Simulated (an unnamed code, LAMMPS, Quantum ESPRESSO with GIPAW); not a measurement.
# Si11Ca4O26: predicting 29Si and 17O parameters site by site

The model is a silicate glass of 41 atoms, Si11Ca4O26, relaxed by DFT.

```csv
atom,surroundings,further,mean bond (Å),bridge angle (°)
Si1,Q3,next 3 Si,1.649,142
Si2,Q3,next 3 Si,1.637,142
Si3,Q4,next 4 Si,1.638,139
Si4,Q4,next 4 Si,1.644,137
Si5,Q2,next 2 Si,1.652,142
Si6,Q4,next 4 Si,1.636,151
Si7,Q3,next 3 Si,1.654,127
Si8,Q3,next 3 Si,1.641,147
Si9,Q3,next 3 Si,1.640,131
Si10,Q3,next 3 Si,1.636,136
Si11,Q4,next 4 Si,1.635,140
O16,bridging Si-O-Si,near 1 Ca,1.667,128
O17,bridging Si-O-Si,near 1 Ca,1.666,143
O18,bridging Si-O-Si,near 1 Ca,1.661,136
O19,bridging Si-O-Si,near 1 Ca,1.655,131
O20,non-bridging Si-O,near 2 Ca,1.606,-
O21,bridging Si-O-Si,near 1 Ca,1.656,134
O22,non-bridging Si-O,near 3 Ca,1.617,-
O23,non-bridging Si-O,near 1 Ca,1.577,-
O24,non-bridging Si-O,near 2 Ca,1.628,-
O25,bridging Si-O-Si,near 1 Ca,1.675,149
O26,bridging Si-O-Si,near 1 Ca,1.688,126
O27,bridging Si-O-Si,-,1.624,167
O28,non-bridging Si-O,near 2 Ca,1.602,-
O29,non-bridging Si-O,near 2 Ca,1.601,-
O30,bridging Si-O-Si,-,1.631,132
O31,bridging Si-O-Si,-,1.639,141
O32,bridging Si-O-Si,-,1.619,176
O33,non-bridging Si-O,near 1 Ca,1.567,-
O34,non-bridging Si-O,near 1 Ca,1.567,-
O35,bridging Si-O-Si,near 1 Ca,1.650,134
O36,bridging Si-O-Si,-,1.639,135
O37,bridging Si-O-Si,-,1.636,159
O38,bridging Si-O-Si,near 1 Ca,1.674,119
O39,bridging Si-O-Si,-,1.660,138
O40,bridging Si-O-Si,-,1.653,124
O41,bridging Si-O-Si,near 1 Ca,1.652,141
```

Estimate the calculated NMR parameters of the sites listed (PBE; shieldings by GIPAW, field gradients by a separate PAW run).

Reference lines, from the same functional and files: 29Si: δ = (307.6 − σ) / 1.246, zero at TMS, fitted to 11 measured sites in Al2Si2O5(OH)4, Al2SiO5, BaSiO3, Li2Si2O5, LiAlSi2O6, Mg3Si4O10(OH)2, Na2Si2O5, SiO2 and SrLi2SiO4 and others, with a scatter of 1.4 ppm (standard error over the points kept). Those crystals were relaxed in atoms and cell by the unnamed code on the PAW set used for this model (soft_1). The σ that goes into the line is σ_iso plus the shape term of a spherical sample, 7.9 ppm here. No line is used for 43Ca: fewer than four measured compounds were at hand. The silicon line rests on four-coordinate oxides alone. Of the shifts, some of 29Si (fitted from -108.5 to -68 ppm) lie beyond the fitted range, where the error can exceed the scatter.

σ_iso holds no macroscopic shape term. C_Q is for 17O.

```
atom  σ_iso (ppm)  span (ppm)  δ_iso (ppm)  C_Q (MHz)   η_Q
 Si1        418.6       101.0        -95.4          -     -
 Si2        419.4        65.2        -96.1          -     -
 Si3        422.6        31.5        -98.7          -     -
 Si4        420.1        10.0        -96.7          -     -
 Si5        420.0       157.5        -96.6          -     -
 Si6        435.7        27.8       -109.2          -     -
 Si7        417.7       141.5        -94.8          -     -
 Si8        424.9       108.1       -100.5          -     -
 Si9        416.2       150.6        -93.6          -     -
Si10        411.3        80.0        -89.6          -     -
Si11        426.3        18.2       -101.6          -     -
 O16        171.1           -            -      -4.98  0.74
 O17        182.3           -            -      -5.84  0.27
 O18        165.4           -            -      -5.34  0.59
 O19        175.3           -            -      -5.27  0.54
 O20        116.0           -            -      -3.51  0.06
 O21        180.7           -            -      -5.59  0.68
 O22        116.8           -            -      -3.29  0.15
 O23        113.3           -            -      -3.31  0.29
 O24         88.0           -            -      -3.05  0.18
 O25        185.8           -            -      -6.23  0.26
 O26        175.6           -            -      -5.72  0.62
 O27        201.0           -            -      -6.70  0.13
 O28        102.0           -            -      -2.55  0.82
 O29        139.4           -            -      -3.70  0.38
 O30        178.8           -            -      -5.43  0.42
 O31        191.7           -            -      -6.05  0.11
 O32        205.0           -            -      -7.05  0.10
 O33        139.6           -            -      -3.01  0.37
 O34        107.6           -            -      -3.42  0.54
 O35        189.7           -            -      -5.27  0.60
 O36        166.6           -            -      -5.95  0.17
 O37        203.7           -            -      -6.87  0.10
 O38        164.9           -            -      -5.85  0.72
 O39        199.9           -            -      -5.96  0.34
 O40        180.6           -            -      -5.25  0.33
 O41        191.0           -            -      -5.74  0.41
```

The mean 29Si shift doesn't fall clearly at every step from Q2 to Q4 here (+1.6 and -6.5 ppm per bridge), as the usual order would have it; the classes hold few atoms. Non-bridging oxygens have smaller couplings than bridging ones (mean P_Q 3.3 against 6.0 MHz), as their bonds to the modifiers are more ionic. Over the 18 sites of class bridging Si-O-Si, σ_iso rises with the mean bridging angle, by 0.69 ppm for each degree (correlation +0.78). A cell this small, quenched at 20 K/ps, samples local units but gives no reliable shares of them. In tests on four oxide crystals this set-up gave field gradients 4 to 9 % above those of a second PAW code at oxygen, and 6 % below at Al in corundum. Semilocal functionals place the empty d states of Ca too low, which deshields neighbouring O and F too much. The response used a single k-point, (¼, ¼, ¼). In tests on three oxide cells of about 25 atoms that left errors of 1 to 3.5 ppm on Si and Al, under 1 ppm on B, Li and H and 5 to 12 ppm on O (r.m.s., against a shifted 2×2×2 mesh); other nuclei were not tested. Spans missed by up to 10 ppm on Si and Al and by tens of ppm on O, so none are given for anions.

Measured cost of this study's runs, whether or not they are used above (PBE, Ca4Si11O26, 41 atoms), on shared hosts:

| program | run | k-mesh | cutoff | hardware | wall time |
| --- | --- | --- | --- | --- | --- |
| unnamed code | SCF and fields at the nuclei | 2×2×2 | 420 eV | 4 threads of Arm Neoverse V1 | 29 s |

Each time is that of one step. Some steps read the files of earlier runs, which need not all be listed here.

[Logs are printed without paths, hosts, clocks, repeated set-up lines and the standing remarks that a program may print on its own settings, such as how far it seeks lower states.]

[Hosts, paths, dates, database ids (printed as entryN), source tags and the programs' standing remarks are cut or masked in the printed files.]

[Where a shifted k mesh is named, it is that of the shielding runs; field gradients and relaxations by the unnamed code can have run on the unshifted mesh.]

[This study's Quantum ESPRESSO runs used a patched development version (8.0dev).]
